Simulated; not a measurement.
# InP monolayer: modes against uniaxial strain along the armchair direction, normal to a, with the width clamped

Aim: how do the optical modes of InP monolayer shift and split under this strain?

Calculated with an electronic-structure code; DFT PBE, scalar-relativistic, plane waves, PAW; PAW set soft_1.

### Step 1. Starting point

The cell holds 2 atoms: 1 In and 1 P. Cell: a = 4.250 Å, b = 4.250 Å, c = 24.800 Å, α = 90.0°, β = 90.0°, γ = 120.0°. Vacuum lies along c. The height across the vacuum is the one that the program set for its solve, not the one typed.

### Step 2. Bringing the structure to rest

Harmonic phonons are second derivatives at a point where the forces vanish, and they are wanted at zero stress, so atoms and cell are relaxed first. The program lengthens the typed cell of 20.0 Å along the normal to 24.8 Å, as its cut-off of the electrostatics needs, and moves no atom.

Input file input.yaml:

```yaml
crystal:
  lattice:
    - [4.25, 0.0, 0.0]
    - [-2.125, 3.68061, 0.0]
    - [0.0, 0.0, 20.0]
  atoms:
    - { symbol: In, position: [0.333333, 0.666667, 0.5125] }
    - { symbol: P, position: [0.666667, 0.333333, 0.4875] }
  periodic: [true, true, false]
kpoints:
  mp_grid: { grid: [9, 9, 1] }
hamiltonian:
  xc: pbe
  pseudopotentials: { kind: paw, paw: { folder: soft_1 } }
scf:
  occupations: { method: gaussian, width: 0.02 }
output:
  forces: true
  stress: true
  eigenvalues: true
  write_density: true
  write_potential: true
  elf: true
  volumetric_format: npy
relax:
  adjacent_minimum: "off"
  f_tol: 0.005
  max_steps: 80
  cell: { stress_2d_tol: 0.02 }
```

On the command line:

```sh
> dft run input.yaml --threads 4 --pin off --max-ram 16384MiB --backend cpu --events-out ev --progress --plain --runs-dir out
```

Numbers of over 12 decimals in the logs are rounded to 6 here.

Log:

```text
Warning: crystal.periodic: the lattice vector that does not repeat stood 0.000° off the slab's normal, 20.000 Å along it as the deck builds it. The run solves the slab on a vector along the normal, 24.800 Å long, with every atom where it was (on the deck's vector they left 19.50 Å outside them, and the widest stretch free of ions among them is 0.50 Å). A fractional position that the run reports is one of the run's ce [...]
Warning: the atoms were moved onto the symmetric positions of the space group found under crystal.symmetry.tolerance 1.0e-5 (fractional; no operation is sought that the atoms, as they stand in a round, miss by more than twice it, and no atom is moved by as much as it), and the run uses the moved positions. Before a round's move an operation carried an atom to 4.25e-6 Å from where it should land, the largest such dist [...]
crystal.periodic: the lattice vector that does not repeat stood 0.000° off the slab's normal, 20.000 Å along it as the deck builds it. The run solves the slab on a vector along the normal, 24.800 Å long, with every atom where it was (on the deck's vector they left 19.50 Å outside them, and the widest stretch free of ions among them is 0.50 Å). A fractional position that the run reports is one of the run's cell, which [...]
Engine: dft, aarch64-unknown-linux-gnu
Pseudopotentials: kind: paw
Pseudopotential: In, paw, valence charge 13, recommended cutoff 420 eV (normal), soft_1/In.paw
Pseudopotential: P, paw, valence charge 5, recommended cutoff 420 eV (normal), soft_1/P.paw
Functional definition: PBE
  parameter kappa = 0.804
  parameter beta = 0.066725
  exchange = pbe_x(kappa = kappa, mu = beta*pi^2/3)
  correlation = pbe_c(beta = beta)
Crystal: 2 atoms, lattice volume = 387.936 Å³
Basis set: ecut = 420 eV, 7589 PW (Γ), exchange–correlation on 60×60×360 points (8 copies of the dense FFT grid, shifted against one another)
Bands: 13, of which v1, the nominal top of the filled ones, is band 9 counted from 1 (8 counted from 0)
Symmetry: 6 space group operations
Space group: P3m1 (ITA 156), of the structure as read, at distance tolerance 7.3e-5 Å
k-points: 12 of 81 (time reversal used)
Non-local potential: In, projectors of the file, l = 0: 2, l = 1: 2, l = 2: 2, l = 3: 1
Non-local potential: P, projectors of the file, l = 0: 2, l = 1: 2, l = 2: 1
PAW form: soft (Blöchl's): semilocal exchange-correlation on the pseudo side does not see the compensation charge
PAW one-centre angular grid: In, 590 points (default); XC on 64 Gauss nodes
PAW one-centre angular grid: P, 110 points (default); XC on 64 Gauss nodes
Initial density: superposition of atomic densities (neutral atoms: chi_scale 0, normalization atom)
Initial wavefunctions: pseudopotential atomic-orbital guess
Functional: x = pbe(κ = 0.804, μ = 0.219515), c = pbe(β = 0.066725)
SCF iter   1: F=—  HF=-6353.848962 eV  |F-HF|=—  |Δ(HF+E_count)|=         —  Δρ=1.57e-2  dr2=2.54e0  ethr=3.10e-3  ⟨swp⟩=11.7  Hψ=1604  notcnv=0
preconditioner: auto → none  [insulator: Δε(μ)=1.407 eV  Ē_g=13.606 eV  σ=0.020 eV  W_gap=1.00  n_scr=12 (ndim 8)  ℏωp=8.0 eV  f_vac=0.772  D(μ)=0.00/eV (n_scr^D=0)  ε∞_Penn≈1.3]
SCF iter   2: F=—  HF=-6353.607773 eV  |F-HF|=—  |Δ(HF+E_count)|=   2.41e-1  Δρ=1.11e-2  dr2=2.26e0  ethr=3.10e-3  ⟨swp⟩=4.6  Hψ=528  notcnv=0
SCF iter   3: F=—  HF=-6353.244875 eV  |F-HF|=—  |Δ(HF+E_count)|=   3.63e-1  Δρ=4.86e-3  dr2=2.39e-1  ethr=3.10e-3  ⟨swp⟩=4.8  Hψ=646  notcnv=0
SCF iter   4: F=—  HF=-6353.204011 eV  |F-HF|=—  |Δ(HF+E_count)|=   4.09e-2  Δρ=2.39e-3  dr2=2.10e-2  ethr=1.33e-3  ⟨swp⟩=3.6  Hψ=406  notcnv=0
SCF iter   5: F=—  HF=-6353.202178 eV  |F-HF|=—  |Δ(HF+E_count)|=   1.83e-3  Δρ=3.38e-4  dr2=1.31e-3  ethr=1.17e-4  ⟨swp⟩=4.7  Hψ=401  notcnv=0
SCF iter   6: F=—  HF=-6353.202046 eV  |F-HF|=—  |Δ(HF+E_count)|=   1.32e-4  Δρ=8.58e-5  dr2=3.89e-5  ethr=7.27e-6  ⟨swp⟩=3.2  Hψ=367  notcnv=0
SCF iter   7: F=—  HF=-6353.201997 eV  |F-HF|=—  |Δ(HF+E_count)|=   4.88e-5  Δρ=1.53e-5  dr2=1.10e-6  ethr=2.16e-7  ⟨swp⟩=3.2  Hψ=315  notcnv=0
SCF iter   8: F=—  HF=-6353.201998 eV  |F-HF|=—  |Δ(HF+E_count)|=   8.47e-7  Δρ=4.53e-6  dr2=2.53e-7  ethr=5.56e-10  ⟨swp⟩=20.2  Hψ=1832  notcnv=0
SCF iter   9: F=-6353.201998 eV  HF=-6353.201998 eV  |F-HF|=7.53e-9  |Δ(HF+E_count)|=  6.04e-10  Δρ=1.25e-6  dr2=1.23e-8  ethr=5.56e-10  ⟨swp⟩=13.5  Hψ=1324  notcnv=0
SCF 1 converged in 9 iterations: F = -6353.201998 eV  dr2 = 1.23e-8
  greatest PAW one-centre occupation: 0.982 electrons in one spin orbital (limit 2), on the In atom at site 0 (counted from 0), in its partial waves of l = 2
relax step   1: F+E_penalty+E_count = -6353.20199803 eV  Δ(F+E_penalty+E_count) = +0.000e0 eV  max|allowed force component| = 4.720e-2 eV/Å  Δτ_max = 0.0000 Å  P = -0.494 N/m  Ω = 387.936 Å³  fix = [c, alpha, beta]  reactions: c +0.000 N/m  (9 SCF iters, dr2 threshold 1.00e-7 eV, accepted)
Crystal: 2 atoms, lattice volume = 384.494 Å³
Basis set: ecut = 420 eV, 7481 PW (Γ), exchange–correlation on 60×60×360 points (8 copies of the dense FFT grid, shifted against one another)
Initial density: handed on by an earlier stage of this run
Initial wavefunctions: those handed on with the density
iter 1 solved again at ethr=2.54e-6 eV; its pass at ethr=3.10e-3 eV (dr2=4.57e-4 eV) is discarded
SCF iter   1: F=—  HF=-6353.205307 eV  |F-HF|=—  |Δ(HF+E_count)|=         —  Δρ=2.55e-4  dr2=5.95e-4  ethr=2.54e-6  ⟨swp⟩=3.8  Hψ=1527  notcnv=0
preconditioner: auto → none  [insulator: Δε(μ)=1.007 eV  Ē_g=13.829 eV  σ=0.020 eV  W_gap=1.00  n_scr=12 (ndim 8)  ℏωp=8.0 eV  f_vac=0.791  D(μ)=0.00/eV (n_scr^D=0)  ε∞_Penn≈1.3]
SCF iter   2: F=—  HF=-6353.205207 eV  |F-HF|=—  |Δ(HF+E_count)|=   1.00e-4  Δρ=1.48e-4  dr2=3.56e-4  ethr=2.54e-6  ⟨swp⟩=3.0  Hψ=302  notcnv=0
SCF iter   3: F=—  HF=-6353.205153 eV  |F-HF|=—  |Δ(HF+E_count)|=   5.41e-5  Δρ=6.64e-5  dr2=6.78e-5  ethr=1.98e-6  ⟨swp⟩=3.2  Hψ=286  notcnv=0
SCF iter   4: F=—  HF=-6353.205087 eV  |F-HF|=—  |Δ(HF+E_count)|=   6.62e-5  Δρ=3.16e-5  dr2=3.86e-6  ethr=3.76e-7  ⟨swp⟩=2.8  Hψ=265  notcnv=0
SCF iter   5: F=—  HF=-6353.205088 eV  |F-HF|=—  |Δ(HF+E_count)|=   8.05e-7  Δρ=8.85e-6  dr2=2.15e-7  ethr=2.14e-8  ⟨swp⟩=2.3  Hψ=267  notcnv=0
SCF iter   6: F=-6353.205088 eV  HF=-6353.205088 eV  |F-HF|=3.09e-8  |Δ(HF+E_count)|=   9.79e-8  Δρ=3.37e-6  dr2=4.55e-8  ethr=1.11e-9  ⟨swp⟩=17.5  Hψ=1636  notcnv=0
SCF 2 converged in 6 iterations: F = -6353.205088 eV  dr2 = 4.55e-8
relax step   2: F+E_penalty+E_count = -6353.20508779 eV  Δ(F+E_penalty+E_count) = -3.090e-3 eV  max|allowed force component| = 1.572e-2 eV/Å  Δτ_max = 0.0029 Å  P = -0.161 N/m  Ω = 384.494 Å³  energy of the carried Pulay correction = +5.008e-5 eV  fix = [c, alpha, beta]  reactions: c -0.000 N/m  (6 SCF iters, dr2 threshold 2.00e-7 eV, accepted)
Crystal: 2 atoms, lattice volume = 382.856 Å³
Basis set: ecut = 420 eV, 7445 PW (Γ), exchange–correlation on 60×60×360 points (8 copies of the dense FFT grid, shifted against one another)
iter 1 solved again at ethr=5.87e-7 eV; its pass at ethr=3.10e-3 eV (dr2=1.06e-4 eV) is discarded
SCF iter   1: F=—  HF=-6353.205552 eV  |F-HF|=—  |Δ(HF+E_count)|=         —  Δρ=1.26e-4  dr2=1.42e-4  ethr=5.87e-7  ⟨swp⟩=3.6  Hψ=1507  notcnv=0
preconditioner: auto → none  [insulator: Δε(μ)=1.038 eV  Ē_g=13.846 eV  σ=0.020 eV  W_gap=1.00  n_scr=12 (ndim 8)  ℏωp=8.1 eV  f_vac=0.791  D(μ)=0.00/eV (n_scr^D=0)  ε∞_Penn≈1.3]
SCF iter   2: F=—  HF=-6353.205527 eV  |F-HF|=—  |Δ(HF+E_count)|=   2.42e-5  Δρ=7.18e-5  dr2=8.29e-5  ethr=5.87e-7  ⟨swp⟩=2.8  Hψ=276  notcnv=0
SCF iter   3: F=—  HF=-6353.205519 eV  |F-HF|=—  |Δ(HF+E_count)|=   8.32e-6  Δρ=3.28e-5  dr2=1.63e-5  ethr=4.61e-7  ⟨swp⟩=3.2  Hψ=278  notcnv=0
SCF iter   4: F=—  HF=-6353.205455 eV  |F-HF|=—  |Δ(HF+E_count)|=   6.42e-5  Δρ=1.56e-5  dr2=9.36e-7  ethr=9.05e-8  ⟨swp⟩=2.6  Hψ=249  notcnv=0
SCF iter   5: F=-6353.205455 eV  HF=-6353.205455 eV  |F-HF|=1.78e-8  |Δ(HF+E_count)|=   1.86e-7  Δρ=4.26e-6  dr2=5.06e-8  ethr=3.26e-10  ⟨swp⟩=16.0  Hψ=1969  notcnv=0
SCF 3 converged in 5 iterations: F = -6353.205455 eV  dr2 = 5.06e-8
  Residual-converged pass: ⟨swp⟩=1.1  Hψ=206  notcnv=0  max |occ|·‖R‖ = 6.9e-9 eV (tolerance 1.0e-8 eV)  dr2=5.06e-8  dr2_onsite=8.60e-9  max |Δocc| = 1.5e-302
relax step   3: F+E_penalty+E_count = -6353.20545499 eV  Δ(F+E_penalty+E_count) = -3.672e-4 eV  max|allowed force component| = 3.451e-4 eV/Å  Δτ_max = 0.0015 Å  P = +0.007 N/m  Ω = 382.856 Å³  energy of the carried Pulay correction = +7.407e-5 eV  fix = [c, alpha, beta]  reactions: c +0.000 N/m  (5 SCF iters, dr2 threshold 5.87e-8 eV, accepted)
Initial wavefunctions: pseudopotential atomic-orbital guess (no wavefunctions were taken with the density)
iter 1 solved again at ethr=1.39e-6 eV; its pass at ethr=3.10e-3 eV (dr2=2.50e-4 eV) is discarded
SCF iter   1: F=—  HF=-6353.205438 eV  |F-HF|=—  |Δ(HF+E_count)|=         —  Δρ=7.51e-6  dr2=9.70e-8  ethr=1.39e-6  ⟨swp⟩=4.5  Hψ=2218  notcnv=0
eigensolver tolerance schedule: the retry pair's looser diagonalisation over-reported the residual by 2577.83 of it (diagonalisation noise at an unbounded share of the residual, at the tolerance the schedule requests for it); recorded, not acted on — ethr = c·dr2/N_el stays at c = 1.0e-1
preconditioner: auto → none  [insulator: Δε(μ)=1.038 eV  Ē_g=13.845 eV  σ=0.020 eV  W_gap=1.00  n_scr=12 (ndim 8)  ℏωp=8.1 eV  f_vac=0.791  D(μ)=0.00/eV (n_scr^D=0)  ε∞_Penn≈1.3]
SCF iter   2: F=—  HF=-6353.205383 eV  |F-HF|=—  |Δ(HF+E_count)|=   5.54e-5  Δρ=3.50e-6  dr2=4.69e-8  ethr=5.39e-10  ⟨swp⟩=4.9  Hψ=483  notcnv=0
SCF iter   3: F=—  HF=-6353.205383 eV  |F-HF|=—  |Δ(HF+E_count)|=   4.15e-9  Δρ=1.83e-6  dr2=3.76e-8  ethr=2.60e-10  ⟨swp⟩=3.0  Hψ=291  notcnv=0
SCF iter   4: F=—  HF=-6353.205383 eV  |F-HF|=—  |Δ(HF+E_count)|=   2.90e-9  Δρ=1.05e-6  dr2=8.66e-9  ethr=2.09e-10  ⟨swp⟩=3.3  Hψ=295  notcnv=0
SCF iter   5: F=—  HF=-6353.205383 eV  |F-HF|=—  |Δ(HF+E_count)|=  6.09e-10  Δρ=2.85e-7  dr2=2.54e-10  ethr=4.81e-11  ⟨swp⟩=2.6  Hψ=250  notcnv=0
SCF iter   6: F=—  HF=-6353.205383 eV  |F-HF|=—  |Δ(HF+E_count)|=  1.66e-10  Δρ=8.21e-8  dr2=2.71e-11  ethr=1.41e-12  ⟨swp⟩=3.1  Hψ=315  notcnv=0
SCF iter   7: F=-6353.205383 eV  HF=-6353.205383 eV  |F-HF|=2.09e-11  |Δ(HF+E_count)|=  4.09e-11  Δρ=2.44e-8  dr2=2.20e-12  ethr=1.00e-12  ⟨swp⟩=9.4  Hψ=1203  notcnv=0
SCF 4 converged in 7 iterations: F = -6353.205383 eV  dr2 = 2.20e-12
relax step   4: F+E_penalty+E_count = -6353.20538251 eV  Δ(F+E_penalty+E_count) = +7.248e-5 eV  max|allowed force component| = 2.837e-4 eV/Å  Δτ_max = 0.0000 Å  P = +0.007 N/m  Ω = 382.856 Å³  fix = [c, alpha, beta]  reactions: c +0.000 N/m  stress off target by 6.73e-3 N/m on what of the cell is left free  SCF on the basis re-selected at this cell (its energy is not comparable with the rows above)  (7 SCF iters)
basis re-selected at this cell: Δ(F+E_penalty+E_count) = +7.248e-5 eV, ΔP = -0.000 N/m vs the last step (what re-selecting the basis moved, of the pressure what is left beyond the Pulay correction that the steps carried, after the strain that the cell walked since its last selection, with what the two solves' SCF thresholds leave and, on support functions, any second-order correction that the steps lacked; it is no m [...]
SCF converged after 7 iterations
Free energy (F): -6353.205383 eV
Harris-Foulkes:  -6353.205383 eV  (|F-HF|=2.09e-11)
Internal energy: -6353.205383 eV  (E = F + TS)
E sigma→0 (E₀):  -6353.205383 eV
Fermi energy:    -4.633419 eV
--- Per-component energies (eV) ---
  E_band       = -263.289083
  E_kinetic    = 284.526384
  E_local      = -11790.117996  (includes V_loc(G=0)·N_el)
  E_nonlocal   = 359.445463
  E_hartree    = 5657.779669
  E_xc         = -214.143296
  E_vxc        = -148.012822  (∫ρ·V_xc dr)
  E_paw        = -4767.386685  (= ΣΔE_a)
  E_vpaw       = -284.689614  (= ΣTr[D̂ρ^β])
  E_aug_tail   = 0.000148  (compensation charges beyond the density's cutoff)
  E_ewald      = 4116.690930
  E_smearing   = -0.000000  (= −TS)
  E_closure    = 0.000000  (closes the sum)
  Σ components = -6353.205383   (vs F -6353.205383, Δ=0.00e0)
--- Forces (eV/Å), atoms counted from 1 ---
  atom   1  In     0.00000000     0.00000000     0.00028397
  atom   2  P      0.00000000    -0.00000000    -0.00028351
  max |Σ_I F_I| component: 4.69e-7 eV/Å
--- 2D stress c σ (N/m, compression-positive) ---
        0.006729       0.000000       0.000000
        0.000000       0.006729      -0.000000
        0.000000      -0.000000       0.000000
  P = ½ c Tr σ = 0.0067 N/m
--- Band table (eV; the first three rows and the last of 12) ---
  k-point 0: bands = [... 5 lower, -15.2172, -7.0982, -5.3689, -5.3689, -4.1145, -1.6058, -0.2131, -0.2131]
  k-point 1: bands = [... 5 lower, -15.1140, -7.1757, -6.2154, -5.5681, -3.3007, -1.4916 (-1.4917°), -0.3891, -0.0767]
  k-point 2: bands = [... 5 lower, -14.8177, -8.1479, -6.3764, -5.9952, -2.7391, -1.5255 (-1.5255°), -0.1607, 0.2581]
  k-point 11: bands = [... 5 lower, -13.7102, -10.2958, -8.0075, -5.1526, -3.0057, 0.2346, 0.2670, 1.6205]
  ° read free of the cell's end (the report's vacuum.weakly_bound_levels)
--- Relaxed structure (3 steps of the walk, 3 accepted, 1 SCFs on fresh bases) ---
  F+E_penalty+E_count = -6353.20538251 eV   max|allowed force component| = 2.837e-4 eV/Å   (the final SCF, on the basis selected at the relaxed cell)
  cell:  # Å, volume = 382.8562 Å³
    - [4.222082, 0.0, 0]
    - [-2.111041, 3.656430, 0]
    - [0, 0, 24.8]
  atoms:
    - { symbol: In, position: [0.333333, 0.666667, 0.413126] }
    - { symbol: P, position: [0.666667, 0.333333, 0.393326] }
```

Run time: 8.9 s. Hardware: 4 threads of Arm Neoverse V2, shared host; peak memory 0.6 GiB; 33 s of CPU time.

Step by step:

| step | energy less that of the first step (eV) | largest force component (eV/Å) | volume (Å³) |
| --- | --- | --- | --- |
| 1 | 0.0000 | 0.0472 | 387.94 |
| 2 | -0.0031 | 0.0157 | 384.49 |
| 3 | -0.0035 | 0.0003 | 382.86 |
| 4* | -0.0034 | 0.0003 | 382.86 |

Relaxation steps marked * repeat the geometry before them on a plane-wave basis chosen anew for their cell, so energy and pressure can jump there.

Forces are held to the 6 operations that the run works with; a distortion that breaks them can't arise in this run.

| cell as run | before | after | change |
| --- | --- | --- | --- |
| a (Å) | 4.250 | 4.222 | -0.7 % |
| b (Å) | 4.250 | 4.222 | -0.7 % |

The relaxed structure:

```
In P
1.0
     4.22208    0.00000    0.00000
    -2.11104    3.65643    0.00000
     0.00000    0.00000   24.80000
In P
1 1
Direct
  0.33333 0.66667 0.41313
  0.66667 0.33333 0.39333
```

Numbers from this step:

| Quantity | Value |
| --- | --- |
| gap on the k-mesh | 1.038 eV |
| area per atom | 7.719 Å² |

ELF in the ac plane at fractional y = 0.333, with atoms of P within 0.2 Å of it. It is the smooth field of the valence electrons, not physical close to the nuclei.

Ten even steps from '_' (0.00) to '@' (0.88), each cell a mean:
```
____________________________
____________________________
____________________________
____________________________
____________________________
____________________________
____________________________
____________________________
____________________________
____________________________
____________________________
________________......______
::......::::--==========--::
==--::::--++##%%%%##%%%%##**
==::::::==##%%%%==..::##@@%%
--..__..::++%%@@@@@@@@@@%%**
__________..--==++****++--::
__________________..________
____________________________
____________________________
____________________________
____________________________
____________________________
____________________________
```
Columns run along a (4.2 Å), rows up along c (24.8 Å). Atoms in or near the plane, at fractional coordinates: P at (0.67, 0.39).

Valence density in the ac plane at fractional y = 0.333, with atoms of P within 0.2 Å of it. It is the smooth field of the valence electrons, not physical close to the nuclei.

Ten steps, logarithmic in the rise over the least value, from '0' (0.00 e/Å³) to '9' (0.65 e/Å³), each cell a mean:
```
00000000000000
00000000000000
00000000000000
00000000000000
00000000000000
00000000000000
00000000000000
00000000000000
00000000000000
00000000000000
00000000000000
00000000000000
33333333344333
66666778888877
77667899989998
44334567888876
10001122233221
00000000000000
00000000000000
00000000000000
00000000000000
00000000000000
00000000000000
00000000000000
```
Columns run along a (4.2 Å), rows up along c (24.8 Å). Atoms in or near the plane, at fractional coordinates: P at (0.67, 0.39).

Electrostatic potential energy in the ac plane at fractional y = 0.333, with atoms of P within 0.2 Å of it. With pseudopotentials it is smooth inside the atoms' cores, unlike the true potential.

Ten even steps from '_' (-9.8 eV) to '@' (0.5 eV), each cell a mean:
```
@@@@@@@@@@@@@@@@@@@@@@@@@@@@
@@@@@@@@@@@@@@@@@@@@@@@@@@@@
@@@@@@@@@@@@@@@@@@@@@@@@@@@@
@@@@@@@@@@@@@@@@@@@@@@@@@@@@
@@@@@@@@@@@@@@@@@@@@@@@@@@@@
@@@@@@@@@@@@@@@@@@@@@@@@@@@@
@@@@@@@@@@@@@@@@@@@@@@@@@@@@
@@@@@@@@@@@@@@@@@@@@@@@@@@@@
@@@@@@@@@@@@@@@@@@@@@@@@@@@@
@@@@@@@@@@@@@@@@@@@@@@@@@@@@
@@%%%%%%%%@@@@@@@@@@@@@@@@@@
%%%%%%%%%%@@@@@@@@@@@@@@@@@@
%%%%####%%%%@@@@@@@@@@@@@@%%
++==--==++**++==--::----++**
++==--==++==..____________--
%%%%%%%%%%%%##++==--==++**%%
@@@@@@@@@@@@@@@@@@@@@@@@@@@@
@@@@@@@@@@@@@@@@@@@@@@@@@@@@
@@@@@@@@@@@@@@@@@@@@@@@@@@@@
@@@@@@@@@@@@@@@@@@@@@@@@@@@@
@@@@@@@@@@@@@@@@@@@@@@@@@@@@
@@@@@@@@@@@@@@@@@@@@@@@@@@@@
@@@@@@@@@@@@@@@@@@@@@@@@@@@@
@@@@@@@@@@@@@@@@@@@@@@@@@@@@
```
Columns run along a (4.2 Å; values clipped at the 3rd and 97th percentile), rows up along c (24.8 Å). Atoms in or near the plane, at fractional coordinates: P at (0.67, 0.39).

[end of part 1 of 3]

[Logs are printed without paths, hosts, clocks, repeated set-up lines and the standing remarks that a program may print on its own settings, such as how far it seeks lower states.]

[Hosts, paths, dates, database ids (printed as entryN), source tags and the programs' standing remarks are cut or masked in the printed files.]
